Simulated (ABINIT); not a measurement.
# CsH (Pm-3m): a self-consistent loop beyond G0W0, cycle by cycle, part 2 of 5

Aim: iterate the self-energy on CsH (Pm-3m) and follow the gap from cycle to cycle.

ABINIT 10.8.3; LDA and many-body steps on it, plane waves. Known limits of the many-body steps: not at the basis limit; no spin-orbit coupling; coarse k mesh.

So far. Step 4 (G0W0): The gap on the mesh goes from 2.30 eV to 4.23 eV, a correction of +1.93 eV. Step 5 (Self-consistent COHSEX, cycle 1): Against G0W0 in ABINIT (4×4×4 mesh, 27 bands, screening to 87.1 eV, Godby-Needs plasmon pole), the gap moves by +0.740 eV.

## (6) Screening, 4×4×4 mesh, 27 bands, screening to 87.1 eV

This step: RPA screening on LDA, plane waves, norm-conserving pseudopotentials.

Contents of run.abi:

```
acell 3*1.0 Angstrom
rprim 
  3.818408540000 0.000000000000 0.000000000000
  0.000000000000 3.818408540000 0.000000000000
  0.000000000000 0.000000000000 3.818408540000
ntypat 2
znucl 55 1
natom 2
typat 1 2
xred 
  0.000000000000 0.000000000000 0.000000000000
  0.500000000000 0.500000000000 0.500000000000
pp_dirpath "pseudos"
pseudos "Cs.upf, H.upf"
ecut 31
ngkpt 4 4 4
nshiftk 1
shiftk 0 0 0
kptopt 1
chksymbreak 0
istwfk *1
occopt 1
irdwfk 1
optdriver 3
nband 27
ecuteps 3.2
inclvkb 2
awtr 1
symchi 1
gwcalctyp 27
nfreqre 1
nfreqim 0
mbpt_sciss 2.869 eV
nqptdm 1
qptdm 
  0 0 0
indata_prefix "in"
outdata_prefix "out"
tmpdata_prefix "tmp"
```

Launch:

```
$ OMP_NUM_THREADS=1 mpirun -n 4 abinit run.abi > log
```

The log of the run:

```text
.Version 10.8.3 of ABINIT. v10.8.2 released Aug 2026.

 Symmetries : space group Pm -3 m (#221); Bravais cP (primitive cubic)
[... echo of the input left out ...]
== DATASET  1 ==================================================================
-   mpi_nproc: 4, omp_nthreads: 1 (-1 if OMP is not activated)

--- !DatasetInfo
iteration_state: {dtset: 1, }
dimensions: {natom: 2, nkpt: 10, mband: 27, nsppol: 1, nspinor: 1, nspden: 1, mpw: 3136, }
cutoff_energies: {ecut:  31.0, pawecutdg:  -1.0, }
electrons: {nelect:   1.00000000E+01, charge:   0.00000000E+00, occopt:   1.00000000E+00, tsmear:   1.00000000E-02, }

 SCREENING: Calculation of the susceptibility and dielectric matrices

 Based on a program developped by R.W. Godby, V. Olevano, G. Onida, and L. Reining.
 Incorporated in ABINIT by V. Olevano, G.-M. Rignanese, and M. Torrent.
.Using double precision arithmetic ; gwpc =  8

[... cell and pseudopotentials left out ...]
--------------------------------------------------------------------------------

 ==== K-mesh for the wavefunctions ====
 Number of points in the irreducible wedge :    10
[... list of points left out ...]
 Together with 48 symmetry operations and time-reversal symmetry
 yields    64 points in the full Brillouin Zone.

 ==== Q-mesh for the screening function ====
 Number of points in the irreducible wedge :    10
[... list of points left out ...]
 Together with 48 symmetry operations and time-reversal symmetry
 yields    64 points in the full Brillouin Zone.

 setmesh: FFT mesh size selected  =    24x   24x   24
          total number of points  =        13824

 vcoul_init : cutoff-mode = AUXILIARY_FUNCTION
 q-points for optical limit:   1
     1)      0.000010    0.000020    0.000030

 Dielectric matrix will be calculated only for some
 selected q points provided by the user through the input variables
 nqptdm and qptdm

- screening: taking advantage of time-reversal symmetry
- Maximum band index for partially occupied states nbvw = 5
- Remaining bands to be divided among processors   nbcw = 22
- Number of bands treated by each node ~5

 rdqps: reading QP wavefunctions of the previous step
        looking for file in_QPS
 file not found, 1st iteration initialized with KS eigenelements

 screening : performing a first self-consistency
 update of the energies in W by a scissor operator
 applying a scissor operator of [eV] :   2.869

 Number of electrons calculated from density =   10.0000; Expected =   10.0000
 average of density, n =  0.026617
 r_s =    2.0777
 omega_plasma =   15.7374 [eV]

 calculating chi0 at frequencies [eV] :
  1    0.000000E+00    0.000000E+00

--------------------------------------------------------------------------------
  q-point number  1        q = ( 0.000000, 0.000000, 0.000000) [r.l.u.]
--------------------------------------------------------------------------------
[... chi0 elements left out ...]
 For q-point:  0.000010 0.000020 0.000030
  dielectric constant =   2.8943
  dielectric constant without local fields =   3.2003

  Average fulfillment of the sum rule on Im[epsilon] for q-point    1 :     60.21  [%]
[... wings left out ...]
== END DATASET(S) ==============================================================
================================================================================

 -outvars: echo values of variables after computation  --------
           etotal      0.0000000000E+00
            nband          27
             nkpt          10
          spgroup         221
 [... the other variables as echoed above ...]

 Calculation completed.
```

The job ended after 2.5 s (4 MPI ranks of Intel Xeon Platinum 8488C (Sapphire Rapids), shared host; peak memory 0.12 GiB; 9 s of CPU time).

This step gave:

```yaml
eps_infinity_with_local_fields_on_this_mesh_along_the_program_s_q_direction: 2.894
the_same_without_local_fields: 3.200
plasma_frequency: 15.74 eV
plane_waves_in_the_screening_matrix: 93
```

This screening uses the functional's bands under a rigid shift, the mean opening of the cycle before.

## (7) Screening, 4×4×4 mesh, 27 bands, screening to 87.1 eV

This step: RPA screening on LDA from quasiparticle energies and orbitals, plane waves, norm-conserving pseudopotentials.

run.abi, as its differences from that of step 6:

```diff
@@ -32,6 +32,14 @@
 nfreqim 0
-mbpt_sciss 2.869 eV
-nqptdm 1
+irdqps 1
+nqptdm 9
 qptdm 
-  0 0 0
+  0.2500000000 0.0000000000 0.0000000000
+  0.5000000000 0.0000000000 0.0000000000
+  0.2500000000 0.2500000000 0.0000000000
+  0.5000000000 0.2500000000 0.0000000000
+  0.5000000000 0.5000000000 0.0000000000
+  0.2500000000 0.2500000000 0.2500000000
+  0.5000000000 0.2500000000 0.2500000000
+  0.5000000000 0.5000000000 0.2500000000
+  0.5000000000 0.5000000000 0.5000000000
 indata_prefix "in"
```

Contents of mrgscr.stdin:

```
2
merged
q0_SCR
out_SCR
1
```

Launch:

```
$ OMP_NUM_THREADS=1 mpirun -n 4 abinit run.abi > log; mrgscr < mrgscr.stdin
```

The log of the run:

```text
.Version 10.8.3 of ABINIT. v10.8.2 released Aug 2026.

 Symmetries : space group Pm -3 m (#221); Bravais cP (primitive cubic)
[... echo of the input left out ...]
== DATASET  1 ==================================================================
-   mpi_nproc: 4, omp_nthreads: 1 (-1 if OMP is not activated)

--- !DatasetInfo
iteration_state: {dtset: 1, }
dimensions: {natom: 2, nkpt: 10, mband: 27, nsppol: 1, nspinor: 1, nspden: 1, mpw: 3136, }
cutoff_energies: {ecut:  31.0, pawecutdg:  -1.0, }
[...]
q-point number  1        q = ( 0.250000, 0.000000, 0.000000) [r.l.u.]
--------------------------------------------------------------------------------
[... chi0 elements left out ...]
  Average fulfillment of the sum rule on Im[epsilon] for q-point    2 :    108.17  [%]

--------------------------------------------------------------------------------
  q-point number  2        q = ( 0.500000, 0.000000, 0.000000) [r.l.u.]
--------------------------------------------------------------------------------
[... chi0 elements left out ...]
  Average fulfillment of the sum rule on Im[epsilon] for q-point    3 :     90.98  [%]

 [... 7 further q-points ...]
```

The job ended after 3.8 s (4 MPI ranks; peak memory 0.42 GiB).

Numbers from this step:

| Item | Value |
| --- | --- |
| plasma frequency | 15.74 eV |
| plane waves in the screening matrix | 93 |

This screening reads the quasiparticle levels of the cycle before.

## (8) Self-consistent COHSEX, cycle 2

The corrected levels of the last cycle go back in.

This step: self-consistent COHSEX on LDA, plane waves, norm-conserving pseudopotentials.

run.abi, as its differences from that of step 7:

```diff
@@ -23,14 +23,10 @@
 irdwfk 1
-optdriver 3
+optdriver 4
 nband 27
-ecuteps 3.2
-inclvkb 2
-awtr 1
-symchi 1
 gwcalctyp 27
-nfreqre 1
-nfreqim 0
-irdqps 1
-nqptdm 9
-qptdm 
+ecutsigx 31
+symsigma 0
+nkptgw 10
+kptgw 
+  0.0000000000 0.0000000000 0.0000000000
   0.2500000000 0.0000000000 0.0000000000
@@ -44,2 +40,17 @@
   0.5000000000 0.5000000000 0.5000000000
+bdgw 
+  1 11
+  1 11
+  1 11
+  1 11
+  1 11
+  1 11
+  1 11
+  1 11
+  1 11
+  1 11
+ecuteps 3.2
+irdscr 1
+irdqps 1
+rhoqpmix 0.3
 indata_prefix "in"
```

Launch:

```
$ OMP_NUM_THREADS=1 mpirun -n 4 abinit run.abi > log
```

The log of the run:

```text
.Version 10.8.3 of ABINIT. v10.8.2 released Aug 2026.

 Symmetries : space group Pm -3 m (#221); Bravais cP (primitive cubic)
[... echo of the input left out ...]
== DATASET  1 ==================================================================
-   mpi_nproc: 4, omp_nthreads: 1 (-1 if OMP is not activated)

--- !DatasetInfo
iteration_state: {dtset: 1, }
dimensions: {natom: 2, nkpt: 10, mband: 27, nsppol: 1, nspinor: 1, nspden: 1, mpw: 3136, }
cutoff_energies: {ecut:  31.0, pawecutdg:  -1.0, }
[...]
.  kptgw no:  3; Maximum DeltaE = (   0.786  -0.000) for band index: 10
[...]
.  kptgw no:  9; Maximum DeltaE = (   0.735   0.000) for band index: 11
.  kptgw no: 10; Maximum DeltaE = (   0.757   0.000) for band index: 11

== END DATASET(S) ==============================================================
================================================================================

 -outvars: echo values of variables after computation  --------
           etotal      0.0000000000E+00
            nband          27
             nkpt          10
          spgroup         221
 [... the other variables as echoed above ...]

 Calculation completed.
```

Elapsed: 20 s, on 4 MPI ranks; peak memory 0.95 GiB.

Numbers from this step:

```yaml
quasiparticle_gap_on_the_mesh: 5.848 eV
gap_of_the_density_functional_on_the_mesh: 2.297 eV
k_of_the_valence_top: 0.5, 0.5, 0.5
k_of_the_conduction_bottom: 0.5, 0, 0
least_direct_quasiparticle_gap_on_the_computed_points: 6.054 eV
```

Against the cycle before, the gap moves by +0.881 eV.

## (9) Screening, 4×4×4 mesh, 27 bands, screening to 87.1 eV

This step: RPA screening on LDA, plane waves, norm-conserving pseudopotentials.

Contents of run.abi:

```
acell 3*1.0 Angstrom
rprim 
  3.818408540000 0.000000000000 0.000000000000
  0.000000000000 3.818408540000 0.000000000000
  0.000000000000 0.000000000000 3.818408540000
ntypat 2
znucl 55 1
natom 2
typat 1 2
xred 
  0.000000000000 0.000000000000 0.000000000000
  0.500000000000 0.500000000000 0.500000000000
pp_dirpath "pseudos"
pseudos "Cs.upf, H.upf"
ecut 31
ngkpt 4 4 4
nshiftk 1
shiftk 0 0 0
kptopt 1
chksymbreak 0
istwfk *1
occopt 1
irdwfk 1
optdriver 3
nband 27
ecuteps 3.2
inclvkb 2
awtr 1
symchi 1
gwcalctyp 27
nfreqre 1
nfreqim 0
mbpt_sciss 3.721 eV
nqptdm 1
qptdm 
  0 0 0
indata_prefix "in"
outdata_prefix "out"
tmpdata_prefix "tmp"
```

The log of the run:

```text
.Version 10.8.3 of ABINIT. v10.8.2 released Aug 2026.

 Symmetries : space group Pm -3 m (#221); Bravais cP (primitive cubic)
[... echo of the input left out ...]
== DATASET  1 ==================================================================
-   mpi_nproc: 4, omp_nthreads: 1 (-1 if OMP is not activated)

--- !DatasetInfo
iteration_state: {dtset: 1, }
dimensions: {natom: 2, nkpt: 10, mband: 27, nsppol: 1, nspinor: 1, nspden: 1, mpw: 3136, }
cutoff_energies: {ecut:  31.0, pawecutdg:  -1.0, }
[...]
[... chi0 elements left out ...]
 For q-point:  0.000010 0.000020 0.000030
  dielectric constant =   2.7408
  dielectric constant without local fields =   3.0139

  Average fulfillment of the sum rule on Im[epsilon] for q-point    1 :     62.57  [%]
[... wings left out ...]
== END DATASET(S) ==============================================================
================================================================================

 -outvars: echo values of variables after computation  --------
           etotal      0.0000000000E+00
            nband          27
             nkpt          10
          spgroup         221
 [... the other variables as echoed above ...]

 Calculation completed.
```

Elapsed: 2.4 s, on 4 MPI ranks; peak memory 0.12 GiB.

Numbers from this step:

```yaml
eps_infinity_with_local_fields_on_this_mesh_along_the_program_s_q_direction: 2.741
the_same_without_local_fields: 3.014
plasma_frequency: 15.74 eV
plane_waves_in_the_screening_matrix: 93
```

This screening uses the functional's bands under a rigid shift, the mean opening of the cycle before.

## (10) Screening, 4×4×4 mesh, 27 bands, screening to 87.1 eV

This step: RPA screening on LDA from quasiparticle energies and orbitals, plane waves, norm-conserving pseudopotentials.

run.abi, as its differences from that of step 9:

```diff
@@ -32,6 +32,14 @@
 nfreqim 0
-mbpt_sciss 3.721 eV
-nqptdm 1
+irdqps 1
+nqptdm 9
 qptdm 
-  0 0 0
+  0.2500000000 0.0000000000 0.0000000000
+  0.5000000000 0.0000000000 0.0000000000
+  0.2500000000 0.2500000000 0.0000000000
+  0.5000000000 0.2500000000 0.0000000000
+  0.5000000000 0.5000000000 0.0000000000
+  0.2500000000 0.2500000000 0.2500000000
+  0.5000000000 0.2500000000 0.2500000000
+  0.5000000000 0.5000000000 0.2500000000
+  0.5000000000 0.5000000000 0.5000000000
 indata_prefix "in"
```

mrgscr.stdin is that of step 7.

Launch:

```
$ OMP_NUM_THREADS=1 mpirun -n 4 abinit run.abi > log; mrgscr < mrgscr.stdin
```

The log of the run:

```text
.Version 10.8.3 of ABINIT. v10.8.2 released Aug 2026.

 Symmetries : space group Pm -3 m (#221); Bravais cP (primitive cubic)
[... echo of the input left out ...]
== DATASET  1 ==================================================================
-   mpi_nproc: 4, omp_nthreads: 1 (-1 if OMP is not activated)

--- !DatasetInfo
iteration_state: {dtset: 1, }
dimensions: {natom: 2, nkpt: 10, mband: 27, nsppol: 1, nspinor: 1, nspden: 1, mpw: 3136, }
cutoff_energies: {ecut:  31.0, pawecutdg:  -1.0, }
[...]
q-point number  1        q = ( 0.250000, 0.000000, 0.000000) [r.l.u.]
--------------------------------------------------------------------------------
[... chi0 elements left out ...]
  Average fulfillment of the sum rule on Im[epsilon] for q-point    2 :    112.15  [%]

--------------------------------------------------------------------------------
  q-point number  2        q = ( 0.500000, 0.000000, 0.000000) [r.l.u.]
--------------------------------------------------------------------------------
[... chi0 elements left out ...]
  Average fulfillment of the sum rule on Im[epsilon] for q-point    3 :     93.65  [%]

 [... 7 further q-points ...]
```

Wall time 3.7 s (4 MPI ranks); peak memory 0.42 GiB; 14 s of CPU time.

Numbers from this step:

```
plasma frequency                    : 15.74 eV
plane waves in the screening matrix : 93
```

This screening reads the quasiparticle levels of the cycle before.

## (11) Self-consistent COHSEX, cycle 3

This step: self-consistent COHSEX on LDA, plane waves, norm-conserving pseudopotentials.

run.abi, as its differences from that of step 10:

```diff
@@ -23,14 +23,10 @@
 irdwfk 1
-optdriver 3
+optdriver 4
 nband 27
-ecuteps 3.2
-inclvkb 2
-awtr 1
-symchi 1
 gwcalctyp 27
-nfreqre 1
-nfreqim 0
-irdqps 1
-nqptdm 9
-qptdm 
+ecutsigx 31
+symsigma 0
+nkptgw 10
+kptgw 
+  0.0000000000 0.0000000000 0.0000000000
   0.2500000000 0.0000000000 0.0000000000
@@ -44,2 +40,17 @@
   0.5000000000 0.5000000000 0.5000000000
+bdgw 
+  1 11
+  1 11
+  1 11
+  1 11
+  1 11
+  1 11
+  1 11
+  1 11
+  1 11
+  1 11
+ecuteps 3.2
+irdscr 1
+irdqps 1
+rhoqpmix 0.3
 indata_prefix "in"
```

Launch:

```
$ OMP_NUM_THREADS=1 mpirun -n 4 abinit run.abi > log
```

The log of the run:

```text
.Version 10.8.3 of ABINIT. v10.8.2 released Aug 2026.

 Symmetries : space group Pm -3 m (#221); Bravais cP (primitive cubic)
[... echo of the input left out ...]
== DATASET  1 ==================================================================
-   mpi_nproc: 4, omp_nthreads: 1 (-1 if OMP is not activated)

--- !DatasetInfo
iteration_state: {dtset: 1, }
dimensions: {natom: 2, nkpt: 10, mband: 27, nsppol: 1, nspinor: 1, nspden: 1, mpw: 3136, }
cutoff_energies: {ecut:  31.0, pawecutdg:  -1.0, }
[...]
.  kptgw no:  3; Maximum DeltaE = (   0.174  -0.000) for band index: 10
[...]
.  kptgw no:  9; Maximum DeltaE = (   0.163  -0.000) for band index:  8
.  kptgw no: 10; Maximum DeltaE = (   0.159  -0.000) for band index:  6

== END DATASET(S) ==============================================================
================================================================================

 -outvars: echo values of variables after computation  --------
           etotal      0.0000000000E+00
            nband          27
             nkpt          10
          spgroup         221
 [... the other variables as echoed above ...]

 Calculation completed.
```

It took 19 s on 4 MPI ranks; peak memory 0.95 GiB.

Numbers from this step:

| Item | Value |
| --- | --- |
| quasiparticle gap on the mesh | 6.015 eV |
| gap of the density functional on the mesh | 2.297 eV |
| k of the valence top | 0.5, 0.5, 0.5 |
| k of the conduction bottom | 0.5, 0, 0 |
| least direct quasiparticle gap on the computed points | 6.221 eV |

Against the cycle before, the gap moves by +0.167 eV.

## (12) Screening, 4×4×4 mesh, 27 bands, screening to 87.1 eV

This step: RPA screening on LDA, plane waves, norm-conserving pseudopotentials.

Contents of run.abi:

```
acell 3*1.0 Angstrom
rprim 
  3.818408540000 0.000000000000 0.000000000000
  0.000000000000 3.818408540000 0.000000000000
  0.000000000000 0.000000000000 3.818408540000
ntypat 2
znucl 55 1
natom 2
typat 1 2
xred 
  0.000000000000 0.000000000000 0.000000000000
  0.500000000000 0.500000000000 0.500000000000
pp_dirpath "pseudos"
pseudos "Cs.upf, H.upf"
ecut 31
ngkpt 4 4 4
nshiftk 1
shiftk 0 0 0
kptopt 1
chksymbreak 0
istwfk *1
occopt 1
irdwfk 1
optdriver 3
nband 27
ecuteps 3.2
inclvkb 2
awtr 1
symchi 1
gwcalctyp 27
nfreqre 1
nfreqim 0
mbpt_sciss 3.879 eV
nqptdm 1
qptdm 
  0 0 0
indata_prefix "in"
outdata_prefix "out"
tmpdata_prefix "tmp"
```

The log of the run:

```text
.Version 10.8.3 of ABINIT. v10.8.2 released Aug 2026.

 Symmetries : space group Pm -3 m (#221); Bravais cP (primitive cubic)
[... echo of the input left out ...]
== DATASET  1 ==================================================================
-   mpi_nproc: 4, omp_nthreads: 1 (-1 if OMP is not activated)

--- !DatasetInfo
iteration_state: {dtset: 1, }
dimensions: {natom: 2, nkpt: 10, mband: 27, nsppol: 1, nspinor: 1, nspden: 1, mpw: 3136, }
cutoff_energies: {ecut:  31.0, pawecutdg:  -1.0, }
[...]
[... chi0 elements left out ...]
 For q-point:  0.000010 0.000020 0.000030
  dielectric constant =   2.7155
  dielectric constant without local fields =   2.9832

  Average fulfillment of the sum rule on Im[epsilon] for q-point    1 :     63.01  [%]
[... wings left out ...]
== END DATASET(S) ==============================================================
================================================================================

 -outvars: echo values of variables after computation  --------
           etotal      0.0000000000E+00
            nband          27
             nkpt          10
          spgroup         221
 [... the other variables as echoed above ...]

 Calculation completed.
```

The job ended after 2.5 s (4 MPI ranks; peak memory 0.13 GiB; 9 s of CPU time).

Numbers from this step:

* ε∞ with local fields, on this mesh, along the program's q direction: 2.716
* the same without local fields: 2.983
* plasma frequency: 15.74 eV
* plane waves in the screening matrix: 93

This screening uses the functional's bands under a rigid shift, the mean opening of the cycle before.

## (13) Screening, 4×4×4 mesh, 27 bands, screening to 87.1 eV

This step: RPA screening on LDA from quasiparticle energies and orbitals, plane waves, norm-conserving pseudopotentials.

run.abi, as its differences from that of step 12:

```diff
@@ -32,6 +32,14 @@
 nfreqim 0
-mbpt_sciss 3.879 eV
-nqptdm 1
+irdqps 1
+nqptdm 9
 qptdm 
-  0 0 0
+  0.2500000000 0.0000000000 0.0000000000
+  0.5000000000 0.0000000000 0.0000000000
+  0.2500000000 0.2500000000 0.0000000000
+  0.5000000000 0.2500000000 0.0000000000
+  0.5000000000 0.5000000000 0.0000000000
+  0.2500000000 0.2500000000 0.2500000000
+  0.5000000000 0.2500000000 0.2500000000
+  0.5000000000 0.5000000000 0.2500000000
+  0.5000000000 0.5000000000 0.5000000000
 indata_prefix "in"
```

mrgscr.stdin is that of step 10.

Launch:

```
$ OMP_NUM_THREADS=1 mpirun -n 4 abinit run.abi > log; mrgscr < mrgscr.stdin
```

The log of the run:

```text
.Version 10.8.3 of ABINIT. v10.8.2 released Aug 2026.

 Symmetries : space group Pm -3 m (#221); Bravais cP (primitive cubic)
[... echo of the input left out ...]
== DATASET  1 ==================================================================
-   mpi_nproc: 4, omp_nthreads: 1 (-1 if OMP is not activated)

--- !DatasetInfo
iteration_state: {dtset: 1, }
dimensions: {natom: 2, nkpt: 10, mband: 27, nsppol: 1, nspinor: 1, nspden: 1, mpw: 3136, }
cutoff_energies: {ecut:  31.0, pawecutdg:  -1.0, }
[...]
q-point number  1        q = ( 0.250000, 0.000000, 0.000000) [r.l.u.]
--------------------------------------------------------------------------------
[... chi0 elements left out ...]
  Average fulfillment of the sum rule on Im[epsilon] for q-point    2 :    113.11  [%]

--------------------------------------------------------------------------------
  q-point number  2        q = ( 0.500000, 0.000000, 0.000000) [r.l.u.]
--------------------------------------------------------------------------------
[... chi0 elements left out ...]
  Average fulfillment of the sum rule on Im[epsilon] for q-point    3 :     94.33  [%]

 [... 7 further q-points ...]
```

Elapsed: 3.7 s, on 4 MPI ranks; peak memory 0.42 GiB; 14 s of CPU time.

This step gave:

```
plasma frequency                    : 15.74 eV
plane waves in the screening matrix : 93
```

This screening reads the quasiparticle levels of the cycle before.

[end of part 2 of 5]

[Paths, hosts, dates, memory and timing lines, banners, echoed tables and standing remarks are left out of the program output.]

[Logs are printed without paths, hosts, clocks, repeated set-up lines and the standing remarks that a program may print on its own settings, such as how far it seeks lower states.]

[Runs of the session that timed out or met a known fault of the program may be left out.]

[Hosts, paths, dates, database ids (printed as entryN), source tags and the programs' standing remarks are cut or masked in the printed files.]

[G0W0 gaps are taken among the corrected bands and points alone; a level outside them can change the order at an edge.]

[Where the unnamed code stands beside ABINIT at settings called matched, ABINIT's density can come from a denser mesh and the files from another edition; pairs whose starting gaps differed by over 0.03 eV were left out, so agreement reads better than it is.]
